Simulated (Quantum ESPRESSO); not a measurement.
# Simulated XPS, UPS and emission spectra of MnO2, part 18 of 28

What would valence photoemission of MnO2 look like, and what sets its shape?

Quantum ESPRESSO 7.5; DFT, PBE, plane waves, ultrasoft GBRV pseudopotentials, scalar-relativistic (the session's first sound run).

So far. Step 12 (With PBEsol: self-consistent run): The value for the absolute magnetization stays at 6.19 μB, as in step 2 (changed since: PBEsol ultrasoft GBRV and potentials gbrv-PBEsol-1.5). Step 15 (With PBEsol: bands): Of the bands kept, 1 crosses the Fermi level on this path, both spins counted.

## 19. With LDA: bands

Level of this step: DFT, LDA, plane waves, ultrasoft GBRV pseudopotentials, scalar-relativistic (Quantum ESPRESSO).

The bands are solved at chosen points on the fixed potential.

bands.in

```
&control
  calculation = 'bands'
  prefix = 'pes'
  outdir = './tmp'
  pseudo_dir = './pp'
  verbosity = 'high'
/
&system
  ibrav = 0
  nat = 6
  ntyp = 2
  ecutwfc = 40.0
  ecutrho = 200.0
  occupations = 'smearing'
  nbnd = 45
  smearing = 'fd'
  degauss = 0.00147
  nspin = 2
  starting_magnetization(1) = 0.267
/
&electrons
  conv_thr = 3.6e-08
  mixing_beta = 0.3
  electron_maxstep = 120
  diago_full_acc = .true.
/
ATOMIC_SPECIES
Mn 54.9380 mn_lda_v1.5.uspp.F.UPF
O 15.9990 o_lda_v1.2.uspp.F.UPF
CELL_PARAMETERS angstrom
 4.398300000 0.000000000 0.000000000
 0.000000000 4.398300000 0.000000000
 0.000000000 0.000000000 2.873000000
ATOMIC_POSITIONS crystal
Mn 0.500000000 0.500000000 0.500000000
Mn 0.000000000 0.000000000 0.000000000
O 0.805150000 0.194850000 0.500000000
O 0.694850000 0.694850000 0.000000000
O 0.194850000 0.805150000 0.500000000
O 0.305150000 0.305150000 0.000000000
K_POINTS crystal
93
 0.00000000 0.00000000 0.00000000 1
 0.00000000 0.05000000 0.00000000 1
 0.00000000 0.10000000 0.00000000 1
 0.00000000 0.15000000 0.00000000 1
 0.00000000 0.20000000 0.00000000 1
 0.00000000 0.25000000 0.00000000 1
 ! [... 85 more points ...]
 0.50000000 0.50000000 0.45000000 1
 0.50000000 0.50000000 0.50000000 1
```

Command:

```sh
$ OMP_NUM_THREADS=1 mpirun -n 4 pw.x -nk 4 -in bands.in > bands.out
```

The program printed:

```text
[banner, memory and clock lines left out]
Program PWSCF v.7.5 starts

          URL

     Atomic positions and unit cell read from directory:
     ./tmp/pes.save/

     Message from routine setup:
     using ibrav=0 with symmetry is DISCOURAGED, use correct ibrav instead

     G-vector sticks info

     bravais-lattice index     =            0
     lattice parameter (alat)  =       8.3116  a.u.
     unit-cell volume          =     375.0610 (a.u.)^3
     number of atoms/cell      =            6
     number of atomic types    =            2
     number of electrons       =        54.00
     number of Kohn-Sham states=           45
     kinetic-energy cutoff     =      40.0000  Ry
     charge density cutoff     =     200.0000  Ry
     Exchange-correlation= SLA  PZ   NOGX NOGC
                           (   1   1   0   0   0   0   0)

     celldm(1)=   8.311582  celldm(2)=   0.000000  celldm(3)=   0.000000
     celldm(4)=   0.000000  celldm(5)=   0.000000  celldm(6)=   0.000000

     crystal axes: (cart. coord. in units of alat)
               a(1) = (   1.000000   0.000000   0.000000 )
               a(2) = (   0.000000   1.000000   0.000000 )
               a(3) = (   0.000000   0.000000   0.653207 )

     reciprocal axes: (cart. coord. in units 2 pi/alat)
               b(1) = (  1.000000  0.000000  0.000000 )
               b(2) = (  0.000000  1.000000  0.000000 )
               b(3) = (  0.000000  0.000000  1.530908 )

     PseudoPot. # 1 for Mn read from file:
     ./pp/mn_lda_v1.5.uspp.F.UPF
     Pseudo is Ultrasoft + core correction, Zval = 15.0
     Generated by new atomic code, or converted to UPF format
     Using radial grid of  859 points,  6 beta functions with:
                l(1) =   0
                l(2) =   0
                l(3) =   1
                l(4) =   1
                l(5) =   2
                l(6) =   2
     Q(r) pseudized with  8 coefficients,  rinner =    0.950   0.950   0.950
                                                       0.950   0.950

     PseudoPot. # 2 for O  read from file:
     ./pp/o_lda_v1.2.uspp.F.UPF
     Pseudo is Ultrasoft + core correction, Zval =  6.0
     Generated by new atomic code, or converted to UPF format
     Using radial grid of  737 points,  5 beta functions with:
                l(1) =   0
                l(2) =   0
                l(3) =   1
                l(4) =   1
                l(5) =   2
     Q(r) pseudized with  8 coefficients,  rinner =    0.900   0.900   0.900
                                                       0.900   0.900

     atomic species   valence    mass     pseudopotential
     Mn               15.00    54.93800     Mn( 1.00)
     O                 6.00    15.99900     O ( 1.00)

     Starting magnetic structure
     atomic species   magnetization
     Mn              0.267
     O               0.000

     16 Sym. Ops., with inversion, found ( 8 have fractional translation)

                                    s                        frac. trans.

      isym =  1     identity

 cryst.   s( 1) = (     1          0          0      )
                  (     0          1          0      )
                  (     0          0          1      )

 cart.    s( 1) = (  1.0000000  0.0000000  0.0000000 )
                  (  0.0000000  1.0000000  0.0000000 )
                  (  0.0000000  0.0000000  1.0000000 )

      isym =  2     180 deg rotation - cart. axis [0,0,1]

 cryst.   s( 2) = (    -1          0          0      )
                  (     0         -1          0      )
                  (     0          0          1      )

 cart.    s( 2) = ( -1.0000000  0.0000000  0.0000000 )
                  (  0.0000000 -1.0000000  0.0000000 )
                  (  0.0000000  0.0000000  1.0000000 )

      isym =  3     180 deg rotation - cart. axis [0,1,0]

 cryst.   s( 3) = (    -1          0          0      )    f =(  0.5000000 )
                  (     0          1          0      )       (  0.5000000 )
                  (     0          0         -1      )       (  0.5000000 )

 cart.    s( 3) = ( -1.0000000  0.0000000  0.0000000 )    f =(  0.5000000 )
                  (  0.0000000  1.0000000  0.0000000 )       (  0.5000000 )
                  (  0.0000000  0.0000000 -1.0000000 )       (  0.3266035 )

      isym =  4     180 deg rotation - cart. axis [1,0,0]

 cryst.   s( 4) = (     1          0          0      )    f =(  0.5000000 )
                  (     0         -1          0      )       (  0.5000000 )
                  (     0          0         -1      )       (  0.5000000 )

 cart.    s( 4) = (  1.0000000  0.0000000  0.0000000 )    f =(  0.5000000 )
                  (  0.0000000 -1.0000000  0.0000000 )       (  0.5000000 )
                  (  0.0000000  0.0000000 -1.0000000 )       (  0.3266035 )

      isym =  5     180 deg rotation - cart. axis [1,1,0]

 cryst.   s( 5) = (     0          1          0      )
                  (     1          0          0      )
                  (     0          0         -1      )

 cart.    s( 5) = (  0.0000000  1.0000000  0.0000000 )
                  (  1.0000000  0.0000000  0.0000000 )
                  (  0.0000000  0.0000000 -1.0000000 )

      isym =  6     180 deg rotation - cart. axis [1,-1,0]

 cryst.   s( 6) = (     0         -1          0      )
                  (    -1          0          0      )
                  (     0          0         -1      )

 cart.    s( 6) = (  0.0000000 -1.0000000  0.0000000 )
                  ( -1.0000000  0.0000000  0.0000000 )
                  (  0.0000000  0.0000000 -1.0000000 )

      isym =  7      90 deg rotation - cart. axis [0,0,-1]

 cryst.   s( 7) = (     0         -1          0      )    f =(  0.5000000 )
                  (     1          0          0      )       (  0.5000000 )
                  (     0          0          1      )       (  0.5000000 )

 cart.    s( 7) = (  0.0000000  1.0000000  0.0000000 )    f =(  0.5000000 )
                  ( -1.0000000  0.0000000  0.0000000 )       (  0.5000000 )
                  (  0.0000000  0.0000000  1.0000000 )       (  0.3266035 )

      isym =  8      90 deg rotation - cart. axis [0,0,1]

 cryst.   s( 8) = (     0          1          0      )    f =(  0.5000000 )
                  (    -1          0          0      )       (  0.5000000 )
                  (     0          0          1      )       (  0.5000000 )

 cart.    s( 8) = (  0.0000000 -1.0000000  0.0000000 )    f =(  0.5000000 )
                  (  1.0000000  0.0000000  0.0000000 )       (  0.5000000 )
                  (  0.0000000  0.0000000  1.0000000 )       (  0.3266035 )

      isym =  9     inversion

 cryst.   s( 9) = (    -1          0          0      )
[...]
k(   91) = (   0.5000000   0.5000000   0.4000000), wk =   0.0107527
        k(   92) = (   0.5000000   0.5000000   0.4500000), wk =   0.0107527
        k(   93) = (   0.5000000   0.5000000   0.5000000), wk =   0.0107527

     Dense  grid:    17973 G-vectors     FFT dimensions: (  40,  40,  30)

     Smooth grid:    12801 G-vectors     FFT dimensions: (  36,  36,  24)

     Dynamical RAM for                 wfc:       1.10 MB

     Dynamical RAM for     wfc (w. buffer):       1.10 MB

     Dynamical RAM for           str. fact:       0.55 MB

     Dynamical RAM for           local pot:       0.00 MB

     Dynamical RAM for          nlocal pot:       2.15 MB

     Dynamical RAM for                qrad:       2.27 MB

     Dynamical RAM for          rho,v,vnew:       3.84 MB

     Dynamical RAM for           G-vectors:       1.13 MB

     Dynamical RAM for          h,s,v(r/c):       0.37 MB

     Dynamical RAM for          <psi|beta>:       0.06 MB

     Dynamical RAM for                 psi:       2.20 MB

     Dynamical RAM for                hpsi:       2.20 MB

     Dynamical RAM for                spsi:       2.20 MB

     Dynamical RAM for      wfcinit/wfcrot:       2.25 MB

     Dynamical RAM for           addusdens:      13.51 MB

     Check: negative core charge=   -0.000051
     Generating pointlists ...
     new r_m :   0.1763 (alat units)  1.4651 (a.u.) for type    1
     new r_m :   0.1763 (alat units)  1.4651 (a.u.) for type    2

     The potential is recalculated from file :
     ./tmp/pes.save/charge-density

     Starting wfcs are   42 randomized atomic wfcs +    3 random wfcs

     Band Structure Calculation
     Davidson diagonalization with overlap

     Computing kpt #:     1  of    47 on this pool

     Computing kpt #:     2  of    47 on this pool

     Computing kpt #:     3  of    47 on this pool

     Computing kpt #:     4  of    47 on this pool

     Computing kpt #:     5  of    47 on this pool

     Computing kpt #:     6  of    47 on this pool

     Computing kpt #:     7  of    47 on this pool

     Computing kpt #:     8  of    47 on this pool

     Computing kpt #:     9  of    47 on this pool

     Computing kpt #:    10  of    47 on this pool

     Computing kpt #:    11  of    47 on this pool

     Computing kpt #:    12  of    47 on this pool

     Computing kpt #:    13  of    47 on this pool

     Computing kpt #:    14  of    47 on this pool

     Computing kpt #:    15  of    47 on this pool

     Computing kpt #:    16  of    47 on this pool

[...]
Computing kpt #:    40  of    47 on this pool

     Computing kpt #:    41  of    47 on this pool

     Computing kpt #:    42  of    47 on this pool

     Computing kpt #:    43  of    47 on this pool

     Computing kpt #:    44  of    47 on this pool

     Computing kpt #:    45  of    47 on this pool

     Computing kpt #:    46  of    47 on this pool

     Computing kpt #:    47  of    47 on this pool

     ethr =  6.67E-11,  avg # of iterations = 26.4

     End of band structure calculation

 ------ SPIN UP ------------

          k = 0.0000 0.0000 0.0000 (  1583 PWs)   bands (ev):

   -70.6584 -70.6555 -39.7911 -39.7819 -39.6938 -39.6938 -39.6313 -39.6313
    -9.3874  -7.4600  -7.0219  -7.0219   2.3057   2.9662   3.6731   4.4589
     4.4589   6.2631   6.2631   6.7980   7.8855   8.0815   8.1781   8.1781
     8.3174   8.6585   9.1708   9.1708   9.8017  10.3121  10.6016  13.1540
    13.1540  13.9054  17.9544  21.2018  21.2018  23.7209  24.8217  25.3405
    27.7645  28.8183  28.8183  29.0023  29.9548

          k = 0.0000 0.0500 0.0000 (  1597 PWs)   bands (ev):

   -70.6583 -70.6555 -39.7911 -39.7820 -39.6937 -39.6937 -39.6314 -39.6314
    -9.3773  -7.4709  -7.0268  -7.0227   2.3257   2.9748   3.6903   4.4600
     4.4610   6.2314   6.2475   6.7888   7.8910   8.0665   8.1166   8.1998
     8.3105   8.7132   9.1512   9.1698   9.7939  10.3678  10.5938  13.1461
    13.1492  13.8940  17.9900  21.2051  21.2141  23.7194  24.8170  25.3568
    27.7523  28.8009  28.8290  29.0300  29.9768

          k = 0.0000 0.1000 0.0000 (  1601 PWs)   bands (ev):

   -70.6583 -70.6555 -39.7909 -39.7821 -39.6935 -39.6935 -39.6316 -39.6316
    -9.3471  -7.5046  -7.0395  -7.0252   2.3838   3.0001   3.7421   4.4634
     4.4673   6.1435   6.2012   6.7640   7.8528   7.9801   8.0700   8.2620
     8.2929   8.8290   9.1056   9.1673   9.7723  10.5139  10.5754  13.1232
    13.1350  13.8595  18.0945  21.2125  21.2524  23.7131  24.8059  25.4035
    27.7177  28.7527  28.8544  29.1125  30.0429

          k = 0.0000 0.1500 0.0000 (  1603 PWs)   bands (ev):

   -70.6582 -70.6556 -39.7906 -39.7824 -39.6932 -39.6932 -39.6320 -39.6320
[...]
27.6654  28.6853  28.8725  29.2478  30.1519

          k = 0.0000 0.2000 0.0000 (  1599 PWs)   bands (ev):

[...]
27.6016  28.6169  28.8451  29.4326  30.3022

          k = 0.0000 0.2500 0.0000 (  1595 PWs)   bands (ev):

[...]
27.5322  28.5712  28.7276  29.6631  30.4908

          k = 0.0000 0.3000 0.0000 (  1619 PWs)   bands (ev):

[...]
27.4620  28.5001  28.5733  29.9346  30.7139

          k = 0.0000 0.3500 0.0000 (  1611 PWs)   bands (ev):

[...]
27.3979  28.1931  28.6450  30.2431  30.6961

          k = 0.0000 0.4000 0.0000 (  1616 PWs)   bands (ev):

[...]
27.3530  27.8702  28.7991  30.2032  30.5840

          k = 0.0000 0.4500 0.0000 (  1620 PWs)   bands (ev):

[...]
27.3504  27.5980  29.0385  29.7514  30.9529

          k = 0.0000 0.5000 0.0000 (  1628 PWs)   bands (ev):

[...]
27.4228  27.4228  29.3589  29.3589  31.3441

          k = 0.0500 0.5000 0.0000 (  1630 PWs)   bands (ev):

[...]
27.4151  27.4151  29.3910  29.3910  31.3451

          k = 0.1000 0.5000 0.0000 (  1616 PWs)   bands (ev):

[...]
27.3925  27.3925  29.4775  29.4775  31.3486

          k = 0.1500 0.5000 0.0000 (  1612 PWs)   bands (ev):

[...]
27.3576  27.3576  29.5909  29.5909  31.3556

          k = 0.2000 0.5000 0.0000 (  1620 PWs)   bands (ev):

[...]
27.3155  27.3155  29.6930  29.6930  31.3665

          k = 0.2500 0.5000 0.0000 (  1618 PWs)   bands (ev):

[...]
27.2734  27.2734  29.7420  29.7420  31.3811

[...]
26.1956  26.1956  27.0364  27.0364  28.0906

          k = 0.0000 0.3000 0.7655 (  1602 PWs)   bands (ev):

[...]
26.2358  26.2358  26.9396  26.9396  27.9191

          k = 0.0000 0.3500 0.7655 (  1592 PWs)   bands (ev):

[...]
26.2848  26.2848  26.8233  26.8233  27.7343

          k = 0.0000 0.4000 0.7655 (  1584 PWs)   bands (ev):

[...]
26.3379  26.3379  26.7104  26.7104  27.5502

          k = 0.0000 0.4500 0.7655 (  1584 PWs)   bands (ev):

[...]
26.3772  26.3772  26.6238  26.6238  27.3998

          k = 0.0000 0.5000 0.7655 (  1592 PWs)   bands (ev):

[...]
26.3622  26.3622  26.5925  26.5925  27.3377

          k = 0.0500 0.5000 0.7655 (  1572 PWs)   bands (ev):

[...]
26.3931  26.3931  26.6219  26.6219  27.4474

          k = 0.1000 0.5000 0.7655 (  1592 PWs)   bands (ev):

[...]
5.1149   5.1149   6.0511   6.0511   6.6550   6.6550   7.9762   7.9762
     8.5274   8.5274   8.5863   8.5863  10.5695  10.5695  10.7784  10.7784
    13.5912  13.5912  22.3940  22.3940  24.0267  24.0267  26.0737  26.0737
    26.3099  26.3099  26.7925  26.7925  27.6904

          k = 0.1500 0.5000 0.7655 (  1596 PWs)   bands (ev):

   -70.6474 -70.6474 -39.9013 -39.9013 -39.6726 -39.6726 -39.6259 -39.6259
    -7.5196  -7.5196  -7.3727  -7.3727   3.3134   3.3134   4.2252   4.2252
     5.0789   5.0789   5.9449   5.9449   6.8044   6.8044   7.9953   7.9953
     8.5852   8.5852   8.6174   8.6174  10.5228  10.5228  10.8766  10.8766
    13.5115  13.5115  22.3036  22.3036  23.9315  23.9315  25.8577  25.8577
[... further rows ...]
```

The job ended after 30 s (4 MPI ranks of Arm Neoverse V2, shared host; 2 min of CPU time).

The electronic bands at the labelled points (eV, zero at the Fermi level; # counts the bands kept):

```
    point  up #17  up #18  up #19  up #20  down #13  down #14  down #15  down #16
        Γ   -0.79   -0.28    0.01    2.56     -0.18      0.10      0.26      0.26
  halfway   -0.89   -0.18    0.68    2.41      0.14      0.47      0.49      0.63
        X   -0.62   -0.62    2.06    2.06      0.49      0.49      0.85      0.85
  halfway   -0.20   -0.20    1.73    1.73      0.25      0.25      0.56      0.56
        M    0.03    0.03    1.38    1.38     -0.14     -0.14      0.27      0.27
  halfway   -0.56   -0.08    0.83    2.29     -0.11      0.26      0.53      0.86
        Γ   -0.79   -0.28    0.01    2.56     -0.18      0.10      0.26      0.26
  halfway   -0.55   -0.29    0.54    1.75      0.29      0.35      0.70      1.28
        Z   -0.11   -0.11    1.15    1.15      0.75      0.75      1.14      1.14
  halfway   -0.05   -0.05    0.43    0.43      0.64      0.64      0.76      0.76
        R    0.01    0.01    0.11    0.11     -0.04     -0.04      0.77      0.77
  halfway   -0.22   -0.22    0.58    0.58      0.26      0.26      0.78      0.78
        A   -0.73   -0.73    1.57    1.57      0.79      0.79      0.80      0.80
  halfway   -0.44    0.04    0.05    1.56      0.22      0.77      0.78      0.97
        Z   -0.11   -0.11    1.15    1.15      0.75      0.75      1.14      1.14
jump to X   -0.62   -0.62    2.06    2.06      0.49      0.49      0.85      0.85
  halfway   -0.53   -0.53    0.83    0.83      0.60      0.60      1.07      1.07
        R    0.01    0.01    0.11    0.11     -0.04     -0.04      0.77      0.77
jump to M    0.03    0.03    1.38    1.38     -0.14     -0.14      0.27      0.27
  halfway   -0.43   -0.43    1.73    1.73      0.50      0.50      0.84      0.84
        A   -0.73   -0.73    1.57    1.57      0.79      0.79      0.80      0.80
```

Of the bands kept, 5 cross the Fermi level on this path, both spins counted.

(Part 18 of 28 ends here.)

[Logs are printed without paths, hosts, clocks, repeated set-up lines and the standing remarks that a program may print on its own settings, such as how far it seeks lower states.]

[Hosts, paths, dates, database ids (printed as entryN), source tags and the programs' standing remarks are cut or masked in the printed files.]

[Maps of the electrostatic potential energy from the unnamed code leave out the sawtooth potential of an applied field or a dipole correction, so their vacuum need not be flat; work functions include it.]

[Peak lists hold at most the 14 tallest peaks of each spectrum; further lines can be left out.]
